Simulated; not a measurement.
# Lattice dynamics of KLuSeS (built on the sites of a database entry of KLuS2)

Wanted: vibrations and spectra of KLuSeS (built on the sites of a database entry of KLuS2); the cell is already relaxed.

Calculated with an electronic-structure code; DFT PBEsol, scalar-relativistic, plane waves, PAW.

The structure was built from a prototype and need not be the compound's stable phase.

## 1. Set-up

It takes space group R3m (No. 160, trigonal). The conventional cell has a = 3.985 Å, b = 3.985 Å, c = 22.185 Å, α = 90.00°, β = 90.00°, γ = 120.00°. Nearest to K lie 3 S at 3.16 Å and 3 Se at 3.21 Å. Lu has 3 S at 2.70 Å and 3 Se at 2.79 Å nearest. S has 3 Lu at 2.70 Å and 3 K at 3.16 Å nearest. Se has 3 Lu at 2.79 Å and 3 K at 3.21 Å nearest. Farther neighbours and most contacts between anions are not listed.

## 2. Zone-centre response

The cell comes from relaxations at this level that are not shown. The zone centre is the only wavevector solved here; it holds the modes that light can see, as far as symmetry allows. The response to a homogeneous field gives the Born charges and the dielectric tensor, and its change with displacement the Raman tensors.

File input.yaml:

```yaml
crystal:
  lattice:
    - [1.9927081059, 1.1504922374, 7.3950780765]
    - [-1.9927081059, 1.1504922374, 7.3950780765]
    - [0.0, -2.3009794467, 7.3950788587]
  atoms:
    - { symbol: K, position: [-0.0023181358, -0.0023181358, -0.0023181358] }
    - { symbol: Lu, position: [0.5034015697, 0.5034015697, 0.5034015697] }
    - { symbol: S, position: [0.2334061786, 0.2334061786, 0.2334061786] }
    - { symbol: Se, position: [0.7655103874, 0.7655103874, 0.7655103874] }
kpoints:
  mp_grid: { grid: [9, 9, 9] }
hamiltonian:
  xc: pbesol
scf:
  occupations: { method: fixed }
output:
  eigenvalues: true
phonons:
  method: dfpt
  dielectric: true
  rigid_motions: translations
  raman: true
```

Started as:

```
$ dft run input.yaml --threads 8 --pin off --max-ram 14336MiB --backend cpu --events-out ev --progress --plain --runs-dir out
```

Numbers of over 12 decimals in the logs are rounded to 6 here.

The log of the run:

```text
Engine: dft, aarch64-unknown-linux-gnu
Pseudopotentials: kind: paw
Pseudopotential: K, paw, valence charge 9, recommended cutoff 420 eV (normal), K.paw
Pseudopotential: Lu, paw, valence charge 25, recommended cutoff 420 eV (normal), Lu.paw
Pseudopotential: S, paw, valence charge 6, recommended cutoff 420 eV (normal), S.paw
Pseudopotential: Se, paw, valence charge 16, recommended cutoff 420 eV (normal), Se.paw
Functional definition: PBEsol
  exchange = pbesol_x
  correlation = pbesol_c
Crystal: 4 atoms, lattice volume = 101.723 Å³
Basis set: ecut = 420 eV, 1987 PW (Γ), exchange–correlation on 108×108×108 points (8 copies of the dense FFT grid, shifted against one another)
Bands: 34, of which v1, the nominal top of the filled ones, is band 28 counted from 1 (27 counted from 0)
Symmetry: 6 space group operations
k-points: 205 of 729 (irreducible under 2 space group operations, time reversal used)
Non-local potential: K, projectors of the file, l = 0: 3, l = 1: 2, l = 2: 2
Non-local potential: Lu, projectors of the file, l = 0: 3, l = 1: 2, l = 2: 2, l = 3: 3
Non-local potential: S, projectors of the file, l = 0: 2, l = 1: 2, l = 2: 2
Non-local potential: Se, projectors of the file, l = 0: 2, l = 1: 2, l = 2: 3, l = 3: 1
PAW form: soft (Blöchl's): semilocal exchange-correlation on the pseudo side does not see the compensation charge
PAW frozen core: K, regenerated for the run's functional, and the local potential with it (the file was generated under x = pbe(κ = 0.804, μ = 0.219515), c = pbe(β = 0.066725))
PAW frozen core: Lu, regenerated for the run's functional, and the local potential with it (the file was generated under x = pbe(κ = 0.804, μ = 0.219515), c = pbe(β = 0.066725))
PAW frozen core: S, regenerated for the run's functional, and the local potential with it (the file was generated under x = pbe(κ = 0.804, μ = 0.219515), c = pbe(β = 0.066725))
PAW frozen core: Se, regenerated for the run's functional, and the local potential with it (the file was generated under x = pbe(κ = 0.804, μ = 0.219515), c = pbe(β = 0.066725))
PAW one-centre angular grid: K, 110 points (default); XC on 64 Gauss nodes
PAW one-centre angular grid: Lu, 590 points (default); XC on 64 Gauss nodes
PAW one-centre angular grid: S, 110 points (default); XC on 64 Gauss nodes
PAW one-centre angular grid: Se, 590 points (default); XC on 64 Gauss nodes
Initial density: superposition of atomic densities (neutral atoms: chi_scale 0, normalization atom), corrected by the library's trained network
Initial wavefunctions: pseudopotential atomic-orbital guess
Functional: x = pbesol(κ = 0.804, μ = 0.123457), c = pbesol(β = 0.046)
SCF iter   1: F=—  HF=-22443.792613 eV  |F-HF|=—  |Δ(HF+E_count)|=         —  Δρ=4.00e-3  dr2=2.96e-2  ethr=1.77e-3  ⟨swp⟩=5.3  Hψ=26279  notcnv=0  defer=674
preconditioner: auto → Resta (q_TF=auto, 2.470 Å⁻¹)  ε∞=5.6  [insulator: Δε(μ)=1.800 eV  Ē_g=10.259 eV  n_scr=28 (ndim 8)  ℏωp=22.1 eV  f_vac=0.078  ε∞_Penn≈5.6]
SCF iter   2: F=—  HF=-22443.783397 eV  |F-HF|=—  |Δ(HF+E_count)|=   9.22e-3  Δρ=1.76e-3  dr2=5.12e-3  ethr=5.29e-5  ⟨swp⟩=3.1  Hψ=15187  notcnv=0  defer=816
SCF iter   3: F=—  HF=-22443.782557 eV  |F-HF|=—  |Δ(HF+E_count)|=   8.40e-4  Δρ=6.06e-4  dr2=3.49e-4  ethr=9.15e-6  ⟨swp⟩=3.9  Hψ=11470  notcnv=0  defer=816
SCF iter   4: F=—  HF=-22443.782576 eV  |F-HF|=—  |Δ(HF+E_count)|=   1.89e-5  Δρ=3.70e-4  dr2=1.33e-4  ethr=6.23e-7  ⟨swp⟩=3.0  Hψ=16241  notcnv=0  defer=814
SCF iter   5: F=—  HF=-22443.782522 eV  |F-HF|=—  |Δ(HF+E_count)|=   5.42e-5  Δρ=1.07e-4  dr2=2.08e-5  ethr=2.37e-7  ⟨swp⟩=3.0  Hψ=13903  notcnv=0  defer=810
SCF iter   6: F=—  HF=-22443.782532 eV  |F-HF|=—  |Δ(HF+E_count)|=   9.82e-6  Δρ=4.36e-5  dr2=2.43e-6  ethr=3.71e-8  ⟨swp⟩=2.0  Hψ=12391  notcnv=0  defer=661
SCF iter   7: F=—  HF=-22443.782515 eV  |F-HF|=—  |Δ(HF+E_count)|=   1.67e-5  Δρ=2.09e-5  dr2=5.95e-7  ethr=4.34e-9  ⟨swp⟩=3.0  Hψ=13052  notcnv=0  defer=403
SCF iter   8: F=—  HF=-22443.782516 eV  |F-HF|=—  |Δ(HF+E_count)|=   8.26e-7  Δρ=5.63e-6  dr2=5.40e-8  ethr=1.06e-9  ⟨swp⟩=2.3  Hψ=12501  notcnv=0  defer=407
SCF iter   9: F=—  HF=-22443.782516 eV  |F-HF|=—  |Δ(HF+E_count)|=   3.46e-8  Δρ=2.04e-6  dr2=7.72e-9  ethr=9.65e-11  ⟨swp⟩=2.9  Hψ=13096  notcnv=0  defer=414
SCF iter  10: F=—  HF=-22443.782516 eV  |F-HF|=—  |Δ(HF+E_count)|=   5.09e-9  Δρ=6.13e-7  dr2=8.02e-10  ethr=1.38e-11  ⟨swp⟩=2.5  Hψ=12546  notcnv=0  defer=418
SCF iter  11: F=—  HF=-22443.782516 eV  |F-HF|=—  |Δ(HF+E_count)|=  3.46e-10  Δρ=2.00e-7  dr2=5.60e-11  ethr=1.00e-12  ⟨swp⟩=15.5  Hψ=72747  notcnv=0
SCF iter  12: F=-22443.782516 eV  HF=-22443.782516 eV  |F-HF|=0.00e0  |Δ(HF+E_count)|=  7.28e-12  Δρ=8.50e-8  dr2=8.89e-12  ethr=1.00e-12  ⟨swp⟩=7.9  Hψ=43373  notcnv=0
SCF 1 converged in 12 iterations: F = -22443.782516 eV  dr2 = 8.89e-12
  greatest PAW one-centre occupation: 1.000 electrons in one spin orbital (limit 2), on the Se atom at site 3 (counted from 0), in its partial waves of l = 2
NSCF: frozen V_eff on 10 k-points
DFPT response loops at Γ: preconditioner auto → Resta (q_TF=auto, 2.470 Å⁻¹)  ε∞=5.7 (no band partly filled); β = 1.00, the filter's whole step (`scf.mixing.beta` (0.50) is not read by the response loops at its default; to damp them type it under 1.00, their step now; it binds the ground state too); Broyden in place of MSR1
── the response to a field inside a basis, on 10×10×10 k-points: an SCF that follows is theirs, and a resumed run solves both again ──
Bands: 29, of which v1, the nominal top of the filled ones, is band 28 counted from 1 (27 counted from 0)
k-points: 110
Initial density: handed on by an earlier stage of this run
Initial wavefunctions: pseudopotential atomic-orbital guess (no wavefunctions were taken with the density)
Eigensolver: Dense (110 Hₖ)
SCF iter   1: F=—  HF=-22443.765010 eV  |F-HF|=—  |Δ(HF+E_count)|=         —  Δρ=1.48e-4  dr2=5.78e-6  ethr=1.00e-1
preconditioner: auto → Resta (q_TF=auto, 2.470 Å⁻¹)  ε∞=7.9  [insulator: Δε(μ)=1.844 eV  Ē_g=8.414 eV  n_scr=28 (ndim 8)  ℏωp=22.1 eV  f_vac=0.074  ε∞_Penn≈7.9]
SCF iter   2: F=—  HF=-22443.765015 eV  |F-HF|=—  |Δ(HF+E_count)|=   4.51e-6  Δρ=8.54e-5  dr2=2.40e-6  ethr=1.03e-8
SCF iter   3: F=—  HF=-22443.765016 eV  |F-HF|=—  |Δ(HF+E_count)|=   1.67e-6  Δρ=4.07e-5  dr2=6.38e-7  ethr=4.29e-9
SCF iter   4: F=—  HF=-22443.765017 eV  |F-HF|=—  |Δ(HF+E_count)|=   3.60e-7  Δρ=7.96e-6  dr2=7.59e-8  ethr=1.14e-9
SCF iter   5: F=—  HF=-22443.765017 eV  |F-HF|=—  |Δ(HF+E_count)|=   9.77e-9  Δρ=4.24e-6  dr2=1.76e-8  ethr=1.36e-10
SCF iter   6: F=—  HF=-22443.765017 eV  |F-HF|=—  |Δ(HF+E_count)|=   9.32e-9  Δρ=6.36e-7  dr2=4.88e-10  ethr=3.15e-11
SCF iter   7: F=—  HF=-22443.765017 eV  |F-HF|=—  |Δ(HF+E_count)|=  7.06e-10  Δρ=2.54e-7  dr2=7.41e-11  ethr=1.00e-12
SCF iter   8: F=-22443.765017 eV  HF=-22443.765017 eV  |F-HF|=3.64e-12  |Δ(HF+E_count)|=  7.28e-11  Δρ=4.90e-8  dr2=3.44e-12  ethr=1.00e-12
SCF 1 converged in 8 iterations: F = -22443.765017 eV  dr2 = 3.44e-12
DFPT response loops at Γ: mixed as the last ones told, above
DFPT response loops at Γ: mixed as the last ones told, above
SCF converged after 12 iterations
Free energy (F): -22443.782516 eV
Harris-Foulkes:  -22443.782516 eV  (|F-HF|=0.00e0)
Internal energy: -22443.782516 eV  (E = F + TS)
E sigma→0 (E₀):  -22443.782516 eV
Fermi energy:    7.851943 eV
--- Per-component energies (eV) ---
  E_band       = -548.905079
  E_kinetic    = 901.190917
  E_local      = -12246.629485  (includes V_loc(G=0)·N_el)
  E_nonlocal   = 30.219745
  E_hartree    = 5420.740684
  E_xc         = -552.107288
  E_vxc        = -610.204282  (∫ρ·V_xc dr)
  E_paw        = -10468.190574  (= ΣΔE_a)
  E_vpaw       = 535.037298  (= ΣTr[D̂ρ^β])
  E_aug_tail   = -0.000568  (compensation charges beyond the density's cutoff)
  E_ewald      = -5531.376399
  E_core_change = 2.370453  (= ΣΔE_core)
  E_smearing   = -0.000000  (= −TS)
  E_closure    = 0.000000  (closes the sum)
  Σ components = -22443.782516   (vs F -22443.782516, Δ=0.00e0)
--- Band table (eV; the first three rows and the last of 205) ---
  k-point 0: bands = [... 24 lower, 5.8822, 7.3340, 7.8519, 7.8519, 10.8869, 11.1309, 11.1309, 11.1383, ... 2 higher]
  k-point 1: bands = [... 24 lower, 5.9181, 7.1349, 7.4065, 7.6641, 10.9478, 11.1513, 11.4217, 11.7143, ... 2 higher]
  k-point 2: bands = [... 24 lower, 5.9927, 6.0893, 7.2714, 7.3008, 10.5939, 11.6637, 12.0208, 12.4295, ... 2 higher]
  k-point 204: bands = [... 24 lower, 5.9524, 6.7650, 7.2251, 7.5840, 10.8623, 11.4520, 11.5776, 12.3980, ... 2 higher]
--- Phonons (Γ-DFPT): 8 representative perturbations + reference, on 205 of 729 k-points (Σ response iterations 30) ---
  k mesh reduced under 2 symmetry operations, with k and −k counted as one. Each operation leaves every solved perturbation unchanged. A smaller set is not considered because the run solves the response to a homogeneous field
  ASR residual: 5.032e-5 → 0.000e0 eV/Å²; symmetrization residual: 2.395e-4 eV/Å²
  ASR residual per site (eV/Å²): 5.03e-5 3.95e-5 2.97e-5 1.08e-5
  Γ frequencies (cm⁻¹): 0.00 0.00 0.00 96.63 96.63 133.12 133.12 155.37 182.30 197.29 197.29 248.31
  ε∞ (high-frequency dielectric tensor):
        6.069052     0.000000     0.000000
        0.000000     6.069052    -0.000000
        0.000000    -0.000000     4.429462
  ε⁰ (static dielectric tensor: ions relaxed, cell fixed):
       14.628576     0.000000    -0.000000
        0.000000    14.628576    -0.000002
       -0.000000    -0.000002     7.891030
  ε⁰ − ε∞ (ionic part):
        8.559525     0.000000    -0.000000
        0.000000     8.559525    -0.000001
       -0.000000    -0.000001     3.461568
  softest optical mode at Γ: 96.63 cm⁻¹; the repairs (sum rule, projections) moved no ω² at Γ by more than (4.97 cm⁻¹)²
  Born effective charges Z* (e; rows j = field, columns β = displacement):
    site 0:
         0.99727    0.00000   -0.00000
         0.00000    0.99727    0.00000
        -0.00000    0.00000    1.80090
    site 1:
         4.26754    0.00000   -0.00000
         0.00000    4.26754   -0.00000
        -0.00000   -0.00000    1.68134
    site 2:
        -2.72089    0.00000   -0.00000
         0.00000   -2.72089    0.00000
         0.00000    0.00000   -1.82090
    site 3:
        -2.54393    0.00000    0.00000
         0.00000   -2.54393    0.00000
         0.00000    0.00000   -1.66134
  Z* charge neutrality: 7.554e-3 e pre-enforcement
  solved inside a basis spanned on kpoints, on 10×10×10 k-points transformed towards the longest dipole: ε∞ is read to err by 2.3e-2, Z* by 2.9e-2 e (field_mesh: kpoints solves on kpoints); Z* is corrected for what the basis lacks
  Raman tensors (in the event stream and the table raman_tensors.tsv): an entry may err by 8.8e0 Å², one of the second-order susceptibility by 1.9e1 pm/V (basis, points and sum rule); their sum over the sites missed zero by 4.563e-4 Å² ahead of its enforcement
  optical modes at Γ without the LO–TO term, one row a degenerate level:
      ω (cm⁻¹)  modes    IR ((D/Å)²/amu)  static Raman (Å⁴/amu)  depolarisation
         96.63      2             0.3127                 0.3000           0.750
        133.12      2             8.6717                11.1210           0.750
        155.37      1             2.7101                 2.3400           0.080
        182.30      1             0.5717                23.8545           0.010
        197.29      2            11.4282                26.2879           0.750
        248.31      1             2.1970                12.6494           0.509
  optical modes at Γ + LO–TO along q̂ = [1.0000, 0.0000, 0.0000]:
      ω (cm⁻¹)  modes    IR ((D/Å)²/amu)  static Raman (Å⁴/amu)  depolarisation
         96.63      1             0.1564                 0.1500           0.750
         97.43      1             0.0127                 0.0410           0.750
        133.12      1             4.3358                 5.5605           0.750
        155.37      1             2.7101                 2.3400           0.080
        155.61      1             0.6451                 8.3831           0.750
        182.30      1             0.5717                23.8545           0.010
        197.29      1             5.7141                13.1440           0.750
        248.31      1             2.1970                12.6494           0.509
        259.87      1             9.5485                28.6732           0.750
  optical modes at Γ + LO–TO along q̂ = [0.0000, 1.0000, 0.0000]:
      ω (cm⁻¹)  modes    IR ((D/Å)²/amu)  static Raman (Å⁴/amu)  depolarisation
         96.63      1             0.1564                 0.1500           0.750
         97.43      1             0.0127                 0.0410           0.750
        133.12      1             4.3358                 5.5605           0.750
        155.37      1             2.7101                 2.3400           0.080
        155.61      1             0.6451                 8.3831           0.750
        182.30      1             0.5717                23.8545           0.010
        197.29      1             5.7141                13.1440           0.750
        248.31      1             2.1970                12.6494           0.509
        259.87      1             9.5485                28.6732           0.750
  optical modes at Γ + LO–TO along q̂ = [0.0000, 0.0000, 1.0000]:
      ω (cm⁻¹)  modes    IR ((D/Å)²/amu)  static Raman (Å⁴/amu)  depolarisation
         96.63      2             0.3127                 0.3000           0.750
        133.12      2             8.6717                11.1210           0.750
        173.31      1             0.3279                17.4057           0.030
        195.64      1             1.1131                 8.4547           0.005
        197.29      1             5.7141                13.1440           0.750
        197.29      1             5.7141                13.1440           0.750
        276.87      1             4.0378                24.4338           0.356
```

The job ended after 9.7 min (8 threads of Arm Neoverse V2, shared host; peak memory 4.3 GiB).

Numbers from this step:

* gap on the k-mesh: 1.859 eV
* volume per atom: 25.43 Å³
* sum-rule residual before enforcement: 5.03e-5 eV/Å²
* miss of the charge sum rule: 0.007554 e
* estimated error of the dielectric tensor: 0.02307
* estimated error of the Born charges: 0.02909 e
* point group: 3m
* highest optical mode at the zone centre (no LO-TO term): 248.3 cm⁻¹
* lowest optical zone-centre mode: 96.63 cm⁻¹
* mean high-frequency dielectric constant: 5.523
* largest Born charge (third of the trace): 3.405 e
* mean static dielectric constant: 12.38
* top of the zone-centre spectrum with the field: 276.9 cm⁻¹

Without the LO-TO term. Patterns of degenerate modes are one choice out of their space. Modes at Γ, with each element's share of the kinetic energy:

```
mode  frequency (cm⁻¹)  symmetry  K %  Lu %  S %  Se %
   1               0.0  acoustic   12    54   10    24
   2               0.0  acoustic   12    54   10    24
   3               0.0  acoustic   12    54   10    24
   4              96.6         E   72    26    0     2
   5              96.6         E   72    26    0     2
   6             133.1         E   14    16    0    71
   7             133.1         E   14    16    0    71
   8             155.4        A1   85     3    1    11
   9             182.3        A1    3    35    0    62
  10             197.3         E    2     5   90     3
  11             197.3         E    2     5   90     3
  12             248.3        A1    0     8   89     3
```

Displacements in mode 5 (96.6 cm⁻¹), the largest set to 1:
```
K1   0.00  1.00  0.00
Lu2  0.00 -0.28  0.00
S3   0.00  0.04  0.00
Se4  0.00  0.11  0.00
```

Displacements in mode 11 (197.3 cm⁻¹), the largest set to 1:
```
K1   0.00 -0.13  0.00
Lu2  0.00 -0.10  0.00
S3   0.00  1.00  0.00
Se4  0.00 -0.12  0.00
```

Optical modes at the zone centre, without and with the macroscopic field of the longitudinal modes; each column is sorted by frequency, so a row need not hold one and the same mode. Modes with and without the field, by row:

```
rank among optical modes  no field (cm⁻¹)  q along (1, 0, 0) (cm⁻¹)  q along (0, 0, 1) (cm⁻¹)
                       1             96.6                      96.6                      96.6
                       2             96.6                      97.4                      96.6
                       3            133.1                     133.1                     133.1
                       4            133.1                     155.4                     133.1
                       5            155.4                     155.6                     173.3
                       6            182.3                     182.3                     195.6
                       7            197.3                     197.3                     197.3
                       8            197.3                     248.3                     197.3
                       9            248.3                     259.9                     276.9
```

Born charge (rows field, columns displacement) (e), principal values of the symmetric part by kind of site:

```
atom  atoms with these values    low  middle   high   mean
  K1                        1   1.00    1.00   1.80   1.27
 Lu2                        1   1.68    4.27   4.27   3.41
  S3                        1  -2.72   -2.72  -1.82  -2.42
 Se4                        1  -2.54   -2.54  -1.66  -2.25
```

In full for Se4:

```
-2.54  0.00  0.00
 0.00 -2.54  0.00
 0.00  0.00 -1.66
```

High-frequency dielectric tensor:

```
6.07 0.00 0.00
0.00 6.07 0.00
0.00 0.00 4.43
```

Static dielectric tensor (ions relaxed, fixed cell):

```
14.63  0.00  0.00
 0.00 14.63  0.00
 0.00  0.00  7.89
```

Transverse modes. Infrared lines, with heights relative to the strongest:

```
position (cm⁻¹)  label  relative intensity
             97      E                 2.7
            133      E                  76
            155     A1                  24
            182     A1                 5.0
            197      E                 100
            248     A1                  19
```

(Part 1 of 2 ends here.)

[Logs are printed without paths, hosts, clocks, repeated set-up lines and the standing remarks that a program may print on its own settings, such as how far it seeks lower states.]

[Hosts, paths, dates, database ids (printed as entryN), source tags and the programs' standing remarks are cut or masked in the printed files.]
